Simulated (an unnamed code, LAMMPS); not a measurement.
# Glassy 58SiO2-12Al2O3-15Na2O-15K2O (mol %) (84 atoms): cost and accuracy of settings, part 2 of 4

Aim: see how far forces, energy, pressure and gap of glassy 58SiO2-12Al2O3-15Na2O-15K2O (mol %) (84 atoms) move when the settings change, and what each change costs. A setting counts as converged where the r.m.s. difference of forces stays under 1 % of the r.m.s. force.

unnamed code; Kohn-Sham DFT, PBE, PAW (set soft_2), plane waves.

The cell: 15 Si, 6 Al, 8 Na, 8 K and 47 O. The quench rate of 30 K/ps far exceeds what a furnace or splat quench reaches. The starting topology of bonds comes from the classical model. Only the Γ point is sampled in the main run, in a cell whose shortest periodic width is 11 Å.

So far. Step 3 (Plane-wave single point): The r.m.s. force component of 1.2 eV/Å and the pressure of 6.3 GPa set the scale for the differences below.

## 4. Functional HSE06

HSE06 mixes in a quarter of exact exchange at short range, which counters self-interaction, at a higher cost.

This step: Kohn-Sham DFT, HSE06, PAW (set soft_2), plane waves (unnamed code).

The input, input.yaml:

```yaml
crystal:
  lattice:
    - [10.59257, 0.0, 0.0]
    - [0.0, 10.59257, 0.0]
    - [0.0, 0.0, 10.59257]
  atoms:
    [... the 84 atom lines of step 3 ...]
kpoints:
  mp_grid: { grid: [1, 1, 1] }
hamiltonian:
  xc: hse06
scf:
  occupations: { method: fixed }
output:
  forces: true
  stress: true
  populations: true
  dos:
    method: { smearing: { sigma: 0.15 } }
    de: 0.1
    projected: { site_lists: { Al: [Al], K: [K], Na: [Na], O: [O], Si: [Si] } }
  eigenvalues: true
```

On the command line:

```bash
dft run input.yaml --threads 4 --pin off --max-ram 8192MiB --backend cpu --events-out ev --progress --plain --runs-dir out
```

Numbers of over 12 decimals in the logs are rounded to 6 here.

The log of the run:

```text
Warning: output.stress: scf.convergence.dr2_threshold = 1e-7 eV (the SCF's general default) is looser than the 1.6e-9 eV advised for a printed stress (1e-10 eV for each atom of the cell: 84, of which 16 are counted). What an SCF threshold leaves in a stress goes as its square root, and in the free energy as the threshold itself, and one threshold admits the most on a small cell: [...]
Warning: output.stress: scf.exx.energy_threshold = 1e-6 eV is looser than the 1.6e-7 eV advised for a stress under a hybrid functional (1e-8 eV for each atom of the cell: 84, of which 16 are counted). Every SCF of the exchange loop can meet its threshold on dr2 while the loop round them stops early: [...]
exact exchange: scf.exx.singularity resolves to wigner_seitz, which cuts the screened interaction at the faces of the exchange supercell's Wigner-Seitz cell, so that each pair interacts once, at the shortest of its separations (the periodic images that this leaves out come, [...]
[...]
davidson cushion auto → on  (no smearing: the cushion is to keep the highest requested band from converging to the state above it; pin scf.eigensolver.cushion to override)
Crystal: 84 atoms, lattice volume = 1188.513 Å³
Basis set: ecut = 420 eV, 23127 PW (Γ), exchange–correlation on 144×144×144 points (8 copies of the dense FFT grid, shifted against one another)
Bands: 336, of which v1, the nominal top of the filled ones, is band 252 counted from 1 (251 counted from 0)
Symmetry: 1 space group operations
[...]
k-points: 1
[...]
SCF iter   1: F=—  HF=-63712.015720 eV  |F-HF|=—  |Δ(HF+E_count)|=         —  Δρ=2.11e-3  dr2=1.11e-1  ethr=1.77e-3  ⟨swp⟩=12.0  Hψ=1949  notcnv=0
[...]
iter 5 solved again at ethr=1.50e-8 eV; its pass at ethr=2.13e-7 eV (dr2=7.54e-5 eV) is discarded
SCF iter   5: F=-63712.029351 eV  HF=-63712.029281 eV  |F-HF|=6.98e-5  |Δ(HF+E_count)|=   3.96e-4  Δρ=1.03e-4  dr2=7.60e-5  ethr=1.50e-8  ⟨swp⟩=4.0  Hψ=1702  notcnv=0
SCF 1 stopped early in 5 iterations: F = -63712.029351 eV  dr2 = 7.60e-5
[...]
Exchange kernel: α = 0.2500, screened, ω = 0.2079 Å⁻¹, Wigner–Seitz truncation, v(0) = 932.3690 eV·Å³, q-mesh 1×1×1, nearest image of the exchange supercell L = 10.59 Å, pair-density grid 54×54×54, without the augmentation charges, whose exchange is taken in its separable form (sized by the pseudopotential files, [...]
Frozen-core exchange: fock
SCF iter   1: F=—  HF=-63725.872043 eV  |F-HF|=—  |Δ(HF+E_count)|=         —  Δρ=6.61e-3  dr2=4.55e-1  ethr=1.51e-7  ⟨swp⟩=11.0  Hψ=2229  notcnv=0
[...]
SCF iter   6: F=—  HF=-63725.841992 eV  |F-HF|=—  |Δ(HF+E_count)|=   3.01e-4  Δρ=1.53e-4  dr2=2.91e-4  ethr=1.51e-7  ⟨swp⟩=4.0  Hψ=990  notcnv=0
SCF iter   7: F=-63725.841910 eV  HF=-63725.841917 eV  |F-HF|=7.02e-6  |Δ(HF+E_count)|=   7.46e-5  Δρ=2.53e-5  dr2=6.47e-6  ethr=5.03e-8  ⟨swp⟩=3.0  Hψ=856  notcnv=0
SCF 2 stopped early in 7 iterations: F = -63725.841910 eV  dr2 = 6.47e-6
  Residual-converged pass: ⟨swp⟩=4.0  Hψ=1034  notcnv=0  max |occ|·‖R‖ = 5.1e-6 eV (tolerance 6.7e-6 eV)  dr2=6.43e-6  dr2_onsite=3.41e-7  max |Δocc| = 0.0e0
[...]
hybrid outer 1: dexx = +1.557e-1 eV, tail = 1.70e-4 eV
[...]
Frozen-core exchange: fock
SCF iter   1: F=—  HF=-63725.839752 eV  |F-HF|=—  |Δ(HF+E_count)|=         —  Δρ=3.35e-5  dr2=5.99e-6  ethr=1.68e-7  ⟨swp⟩=7.0  Hψ=964  notcnv=0
[...]
SCF iter   4: F=-63725.839752 eV  HF=-63725.839752 eV  |F-HF|=2.87e-9  |Δ(HF+E_count)|=   3.23e-8  Δρ=1.37e-6  dr2=6.40e-9  ethr=5.96e-11  ⟨swp⟩=3.0  Hψ=876  notcnv=0
SCF 3 converged in 4 iterations: F = -63725.839752 eV  dr2 = 6.40e-9
[...]
hybrid outer 2: dexx = +1.991e-6 eV, tail = 4.03e-8 eV, Δε = 2.14e-3 eV (about 3.50e-5 eV left of the loop's levels), ΔF = 3.04e-3 eV/Å (tail 2.13e-4)
hybrid SCF converged: 2 outer / 11 inner (+5 warm-up), last move |dexx| = 1.99e-6 eV, tail = 4.03e-8 eV
Stability not checked: this state was not tested for a lower state beside it, because the functional holds exact exchange (a hybrid, or Hartree-Fock), whose exchange loop this test does not read (fock_operator; see scf.lower_state_search)
Free energy (F): -63725.839753 eV
Frozen-core exchange: fock
[...]
Internal energy: -63725.839753 eV  (E = F + TS)
E sigma→0 (E₀):  -63725.839753 eV
Fermi energy:    2.885900 eV
[...]
Σ components = -63725.839753   (vs F -63725.839753, Δ=7.28e-12)
--- Forces (eV/Å), atoms counted from 1 ---
  atom   1  Si    -1.83805873     1.13218309    -0.13137306
  atom   2  Si    -0.30968691     0.09086680     0.97088967
  atom   3  Si    -1.76726711    -0.69717920    -0.55968586
  atom   4  Si    -1.85684567    -2.40179232     1.73883393
[...]
atom  84  O     -0.90456602    -1.55653315    -1.09599421
  max |Σ_I F_I| component: 3.32e-4 eV/Å
--- Stress (GPa, compression-positive) ---
        2.949448      -0.844854       0.818713
       -0.844848       3.649634      -1.220685
        0.818713      -1.220686       1.046797
  P = ⅓ Tr σ = 2.5486 GPa (25.486 kbar)
--- Band table (eV) ---
[...]
--- Löwdin populations: 84 sites ---
  site symbol       q [e]
     0     Si      2.2464
     1     Si      2.2974
     2     Si      2.2554
[...]
83      O      6.8716
  spilling = 0.009824 (of n_electrons = 504.000000)
```

The job ended after 4.4 min (4 threads of Arm Neoverse V1, shared host; peak memory 3.4 GiB; 17 min of CPU time).

The program notes that the exchange threshold is loose for the stress and the SCF threshold is loose for the stress.

Forces differ from the reference by 174 meV/Å r.m.s., 14 % of their size; the pressure by -3.8 GPa and the gap by +1.5 eV. It took 4.4 min and 16 cycles; the reference's time can't be set against it, since the two runs asked for unlike analyses.

Numbers from this run:

| Item | Value |
| --- | --- |
| free energy | -63725.8398 eV |
| free energy per atom | -758.6409 eV/atom |
| SCF cycles | 16 |
| pressure | 2.549 GPa |
| r.m.s. force component | 1.167 eV/Å |
| longest force | 4.734 eV/Å |
| Fermi energy | 2.886 eV |
| gap (highest filled to lowest empty level) | 4.082 eV |
| spilling of the projection | 0.009824 |

Length of the force by element and coordination:

| element | coordination | atoms | mean length of the force (eV/Å) | spread | least | most |
| --- | --- | --- | --- | --- | --- | --- |
| Al | all | 6 | 2.14 | 0.634 | 1.11 | 2.77 |
| K | all | 8 | 0.727 | 0.279 | 0.195 | 1.22 |
| K | 4 | 2 | 0.620 | 8.0e-4 | 0.619 | 0.620 |
| K | 5 | 1 | 0.917 | 0 | 0.917 | 0.917 |
| K | 6 | 4 | 0.866 | 0.225 | 0.612 | 1.22 |
| K | 7 | 1 | 0.195 | 0 | 0.195 | 0.195 |
| Na | all | 8 | 0.878 | 0.312 | 0.495 | 1.44 |
| Na | 4 | 2 | 1.12 | 0.321 | 0.803 | 1.44 |
| Na | 5 | 3 | 0.672 | 0.0433 | 0.639 | 0.734 |
| Na | 6 | 2 | 1.13 | 0.151 | 0.982 | 1.28 |
| Na | 7 | 1 | 0.495 | 0 | 0.495 | 0.495 |
| O | all | 47 | 1.64 | 0.906 | 0.243 | 4.09 |
| O | 2 | 7 | 2.02 | 1.27 | 0.670 | 4.09 |
| O | 3 | 15 | 1.24 | 0.568 | 0.243 | 2.29 |
| O | 4 | 16 | 1.86 | 0.778 | 0.906 | 3.74 |
| O | 5 | 7 | 1.45 | 1.02 | 0.455 | 3.67 |
| O | 6 | 2 | 2.12 | 0.527 | 1.59 | 2.65 |
| Si | all | 15 | 2.83 | 1.05 | 1.02 | 4.73 |

Löwdin charges by element and coordination (they lack the spilled electrons, 0.059 e an atom on average):

| element | coordination | atoms | mean charge (e) | spread | least | most |
| --- | --- | --- | --- | --- | --- | --- |
| Al | all | 6 | 1.34 | 0.0445 | 1.26 | 1.40 |
| K | all | 8 | 0.897 | 0.0119 | 0.882 | 0.923 |
| K | 4 | 2 | 0.888 | 0.0066 | 0.882 | 0.895 |
| K | 5 | 1 | 0.888 | 0 | 0.888 | 0.888 |
| K | 6 | 4 | 0.902 | 0.0132 | 0.891 | 0.923 |
| K | 7 | 1 | 0.901 | 0 | 0.901 | 0.901 |
| Na | all | 8 | 0.828 | 0.0092 | 0.816 | 0.844 |
| Na | 4 | 2 | 0.819 | 0.003 | 0.816 | 0.822 |
| Na | 5 | 3 | 0.833 | 0.0109 | 0.818 | 0.844 |
| Na | 6 | 2 | 0.827 | 0.0051 | 0.822 | 0.832 |
| Na | 7 | 1 | 0.832 | 0 | 0.832 | 0.832 |
| O | all | 47 | -0.918 | 0.0732 | -1.14 | -0.819 |
| O | 2 | 7 | -0.859 | 0.0368 | -0.925 | -0.819 |
| O | 3 | 15 | -0.873 | 0.0324 | -0.921 | -0.829 |
| O | 4 | 16 | -0.948 | 0.0636 | -1.04 | -0.867 |
| O | 5 | 7 | -0.957 | 0.0558 | -1.05 | -0.902 |
| O | 6 | 2 | -1.08 | 0.0563 | -1.14 | -1.02 |
| Si | all | 15 | 1.75 | 0.0358 | 1.68 | 1.81 |

States in the cell by windows of 1 eV, zero at the Fermi level; the larger projections on atomic orbitals stand beside the total:

| from (eV) | to (eV) | total | O p | Si p |
| --- | --- | --- | --- | --- |
| -10 | -9 | 7.2 | 4.9 | 0.4 |
| -9 | -8 | 8.0 | 5.6 | 0.5 |
| -8 | -7 | 14.0 | 10.3 | 1.3 |
| -7 | -6 | 18.3 | 14.2 | 2.4 |
| -6 | -5 | 20.4 | 16.1 | 2.4 |
| -5 | -4 | 35.0 | 29.3 | 2.3 |
| -4 | -3 | 45.2 | 39.9 | 1.9 |
| -3 | -2 | 52.6 | 48.9 | 1.0 |
| -2 | -1 | 47.1 | 44.6 | 0.7 |
| -1 | 0 | 31.1 | 29.8 | 0.4 |
| 0 | 1 | 2.8 | 2.6 | 0.0 |
| 1 | 3 | 0.0 | 0.0 | 0.0 |
| 3 | 4 | 0.4 | 0.0 | 0.0 |
| 4 | 5 | 1.6 | 0.1 | 0.0 |

With fixed occupations the program's Fermi level is the highest filled level; weight inside the gap is the broadening of levels at its edges.

Between -26 and -10 eV lie 190 more states.

The stored curve holds about 472 of the 504 electrons; the rest, give or take the few that broadening carries across the Fermi level, lie in deeper levels below its range.

The levels nearest the highest filled one (over half full), pooled over k-points and spins:

| level less the highest filled one (eV) | occupation |
| --- | --- |
| -0.330 | 2 |
| -0.250 | 2 |
| -0.164 | 2 |
| -0.0964 | 2 |
| -0.0149 | 2 |
| 0 | 2 |
| 4.08 | 0 |
| 5.53 | 0 |
| 5.80 | 0 |
| 6.40 | 0 |
| 6.66 | 0 |
| 6.80 | 0 |

## 5. Cutoff 500 eV

The basis is enlarged, to see how much basis error the reference still holds. It goes from 420 to 500 eV.

This step: Kohn-Sham DFT, PBE, PAW (set soft_2), plane waves (unnamed code).

input.yaml, the sections that differ from step 4:

```yaml
hamiltonian:
  xc: pbe
output:
  forces: true
  stress: true
  populations: true
  dos:
    method: { smearing: { sigma: 0.08 } }
    de: 0.1
    projected: { site_lists: { Al: [Al], K: [K], Na: [Na], O: [O], Si: [Si] } }
  eigenvalues: true
basis:
  ecutwfc: "500 eV"
# crystal, kpoints, scf: as in step 4
```

The log of the run:

```text
[...]
Crystal: 84 atoms, lattice volume = 1188.513 Å³
Basis set: ecut = 500 eV, 30095 PW (Γ), exchange–correlation on 160×160×160 points (8 copies of the dense FFT grid, shifted against one another)
Bands: 336, of which v1, the nominal top of the filled ones, is band 252 counted from 1 (251 counted from 0)
Symmetry: 1 space group operations
[...]
k-points: 1
[...]
SCF iter   1: F=—  HF=-63712.353958 eV  |F-HF|=—  |Δ(HF+E_count)|=         —  Δρ=2.21e-3  dr2=1.11e-1  ethr=1.77e-3  ⟨swp⟩=4.0  Hψ=1247  notcnv=0  defer=81
[...]
SCF iter   9: F=—  HF=-63712.334750 eV  |F-HF|=—  |Δ(HF+E_count)|=   7.37e-7  Δρ=3.35e-6  dr2=1.40e-7  ethr=3.21e-10  ⟨swp⟩=2.0  Hψ=440  notcnv=0  defer=81
SCF iter  10: F=-63712.334750 eV  HF=-63712.334750 eV  |F-HF|=1.00e-8  |Δ(HF+E_count)|=   1.76e-7  Δρ=1.56e-6  dr2=2.56e-8  ethr=1.98e-11  ⟨swp⟩=18.0  Hψ=2215  notcnv=0
SCF 1 converged in 10 iterations: F = -63712.334750 eV  dr2 = 2.56e-8
[...]
SCF converged after 10 iterations
Free energy (F): -63712.334750 eV
[...]
Internal energy: -63712.334750 eV  (E = F + TS)
E sigma→0 (E₀):  -63712.334750 eV
Fermi energy:    4.095226 eV
[...]
Σ components = -63712.334750   (vs F -63712.334750, Δ=0.00e0)
--- Forces (eV/Å), atoms counted from 1 ---
  atom   1  Si    -1.72497098     1.24522278    -0.17140063
  atom   2  Si    -0.16858172     0.13799887     1.09510066
  atom   3  Si    -1.72683120    -0.60210948    -0.56944563
  atom   4  Si    -1.86039320    -2.28872263     1.64647426
[...]
atom  84  O     -0.68665924    -1.61398773    -1.15051376
  max |Σ_I F_I| component: 3.49e-5 eV/Å
--- Stress (GPa, compression-positive) ---
        6.685487      -0.809445       0.749501
       -0.809439       7.427762      -1.230691
        0.749500      -1.230693       4.946126
  P = ⅓ Tr σ = 6.3531 GPa (63.531 kbar)
--- Band table (eV) ---
[...]
--- Löwdin populations: 84 sites ---
  site symbol       q [e]
     0     Si      2.3121
     1     Si      2.3661
     2     Si      2.3185
[...]
83      O      6.8381
  spilling = 0.009831 (of n_electrons = 504.000000)
```

Run time: 23 s. Hardware: 4 threads; peak memory 1.8 GiB; 88 s of CPU time.

Forces differ from the reference by 0.54 meV/Å r.m.s., 0.044 % of their size, well within a tolerance of 1 %; the energy by -3.0 meV/atom.

## 6. Cutoff 200 eV

A lower cutoff means fewer plane waves; the question is what that does to the forces. It goes from 420 to 200 eV.

input.yaml, as its differences from that of step 5:

```diff
@@ -18,3 +18,3 @@
   dos:
-    method: { smearing: { sigma: 0.08 } }
+    method: { smearing: { sigma: 0.1 } }
     de: 0.1
@@ -23,2 +23,2 @@
 basis:
-  ecutwfc: "500 eV"
+  ecutwfc: "200 eV"
```

The log of the run:

```text
Warning: basis.ecutwfc = 200 eV is below the records' recommended 420 eV, and the density's cutoff is lower with it unless basis.ecutrho_ratio is high enough to keep the records' density cutoff: compare with a run at a higher cutoff
[...]
Crystal: 84 atoms, lattice volume = 1188.513 Å³
Basis set: ecut = 200 eV, 7689 PW (Γ), exchange–correlation on 100×100×100 points (8 copies of the dense FFT grid, shifted against one another)
Bands: 336, of which v1, the nominal top of the filled ones, is band 252 counted from 1 (251 counted from 0)
Symmetry: 1 space group operations
[...]
k-points: 1
[...]
SCF iter   1: F=—  HF=-63397.199267 eV  |F-HF|=—  |Δ(HF+E_count)|=         —  Δρ=1.23e-1  dr2=7.15e1  ethr=1.77e-3  ⟨swp⟩=5.0  Hψ=1201  notcnv=0  defer=82
[...]
SCF iter  11: F=-63372.621218 eV  HF=-63372.621218 eV  |F-HF|=1.67e-8  |Δ(HF+E_count)|=   2.30e-8  Δρ=1.76e-6  dr2=3.98e-8  ethr=1.98e-11  ⟨swp⟩=17.0  Hψ=2126  notcnv=0
SCF 1 converged in 11 iterations: F = -63372.621218 eV  dr2 = 3.98e-8
[...]
SCF converged after 11 iterations
Free energy (F): -63372.621218 eV
[...]
Internal energy: -63372.621218 eV  (E = F + TS)
E sigma→0 (E₀):  -63372.621218 eV
Fermi energy:    4.207432 eV
[...]
--- Forces (eV/Å), atoms counted from 1 ---
  atom   1  Si    -1.48054408     0.91763128    -0.00048711
  atom   2  Si    -0.66341362     0.00981143     0.48378015
  atom   3  Si    -1.43791523    -0.43377194    -0.27643146
  atom   4  Si    -1.27417560    -2.31010411     1.32354552
  atom   5  Si    -0.22702232    -1.77300256    -2.77707837
  atom   6  Si    -2.76657496     0.47430387    -1.65912999
  atom   7  Si     1.40021794     0.88456097    -0.49190491
  atom   8  Si     1.32510536     1.76539888     0.85021324
  atom   9  Si    -0.38291418    -0.04198101     0.74850038
  atom  10  Si    -0.70192192     1.25154916     0.78311115
  atom  11  Si     1.61960560     0.47783156     2.05609516
  atom  12  Si     0.99565252     2.19342040     0.71691709
  atom  13  Si    -2.78249837     2.76672304    -0.39435937
  atom  14  Si    -0.00676801     1.57247723    -1.13743909
[...]
atom  83  O      0.46816301    -1.23414671     1.09354753
  atom  84  O     -0.02917757    -1.06144729    -0.71171395
  max |Σ_I F_I| component: 3.64e-3 eV/Å
--- Stress (GPa, compression-positive) ---
        9.224272      -0.410317       0.532320
       -0.410311       9.870860      -0.888199
        0.532319      -0.888203       7.826634
  P = ⅓ Tr σ = 8.9739 GPa (89.739 kbar)
--- Band table (eV) ---
[...]
--- Löwdin populations: 84 sites ---
  site symbol       q [e]
     0     Si      2.2367
     1     Si      2.2913
     2     Si      2.2397
[...]
83      O      6.8954
  spilling = 0.007979 (of n_electrons = 504.000000)
```

The job ended after 8.7 s (4 threads; peak memory 0.68 GiB; 32 s of CPU time).

The program notes that the cutoff lies under the one recommended for these potentials.

Forces differ from the reference by 320 meV/Å r.m.s., 26 % of their size, far over a tolerance of 1 %; the energy by +4041 meV/atom, the pressure by +2.6 GPa and the gap by -0.20 eV. The setting is coarser than the default on purpose.

## 7. Dispersion D4

Semilocal functionals miss long-range dispersion, so a term for it is added. Such a term doesn't depend on the density, so the levels stay.

This step: Kohn-Sham DFT, PBE+D4, PAW (set soft_2), plane waves (unnamed code).

input.yaml, as its differences from that of step 6:

```diff
@@ -11,2 +11,3 @@
   xc: pbe
+  dispersion: d4
 scf:
@@ -22,3 +23 @@
   eigenvalues: true
-basis:
-  ecutwfc: "200 eV"
```

The log of the run:

```text
[...]
Crystal: 84 atoms, lattice volume = 1188.513 Å³
Basis set: ecut = 420 eV, 23127 PW (Γ), exchange–correlation on 144×144×144 points (8 copies of the dense FFT grid, shifted against one another)
Bands: 336, of which v1, the nominal top of the filled ones, is band 252 counted from 1 (251 counted from 0)
Symmetry: 1 space group operations
[...]
k-points: 1
[...]
SCF iter   1: F=—  HF=-63724.027261 eV  |F-HF|=—  |Δ(HF+E_count)|=         —  Δρ=2.03e-3  dr2=1.09e-1  ethr=1.77e-3  ⟨swp⟩=4.0  Hψ=1277  notcnv=0  defer=82
[...]
SCF iter   9: F=—  HF=-63724.019189 eV  |F-HF|=—  |Δ(HF+E_count)|=   5.62e-7  Δρ=2.99e-6  dr2=1.14e-7  ethr=3.60e-10  ⟨swp⟩=2.0  Hψ=440  notcnv=0  defer=80
SCF iter  10: F=-63724.019190 eV  HF=-63724.019190 eV  |F-HF|=5.03e-9  |Δ(HF+E_count)|=   1.50e-7  Δρ=1.84e-6  dr2=3.30e-8  ethr=1.98e-11  ⟨swp⟩=18.0  Hψ=2222  notcnv=0
SCF 1 converged in 10 iterations: F = -63724.019190 eV  dr2 = 3.30e-8
[...]
SCF converged after 10 iterations
Free energy (F): -63724.019190 eV
[...]
Internal energy: -63724.019190 eV  (E = F + TS)
E sigma→0 (E₀):  -63724.019190 eV
Fermi energy:    4.095086 eV
[...]
Σ components = -63724.019190   (vs F -63724.019190, Δ=0.00e0)
--- Forces (eV/Å), atoms counted from 1 ---
  atom   1  Si    -1.71115935     1.25735926    -0.22169326
  atom   2  Si    -0.17518334     0.11143103     1.04093475
  atom   3  Si    -1.73135454    -0.59028475    -0.62031943
  atom   4  Si    -1.84684013    -2.29472728     1.67600158
[...]
atom  84  O     -0.68483782    -1.61475093    -1.15025347
  max |Σ_I F_I| component: 4.30e-5 eV/Å
--- Stress (GPa, compression-positive) ---
        5.068112      -0.815240       0.746220
       -0.815234       5.828980      -1.221512
        0.746220      -1.221515       3.383021
  P = ⅓ Tr σ = 4.7600 GPa (47.600 kbar)
--- Band table (eV) ---
[...]
--- Löwdin populations: 84 sites ---
  site symbol       q [e]
     0     Si      2.3112
     1     Si      2.3651
     2     Si      2.3176
[...]
83      O      6.8391
  spilling = 0.009779 (of n_electrons = 504.000000)
```

It took 19 s on 4 threads; peak memory 1.4 GiB; 72 s of CPU time.

Forces differ from the reference by 14 meV/Å r.m.s., 1.1 % of their size; the pressure by -1.6 GPa.

[end of part 2 of 4]

[Logs are printed without paths, hosts, clocks, repeated set-up lines and the standing remarks that a program may print on its own settings, such as how far it seeks lower states.]

[Hosts, paths, dates, database ids (printed as entryN), source tags and the programs' standing remarks are cut or masked in the printed files.]
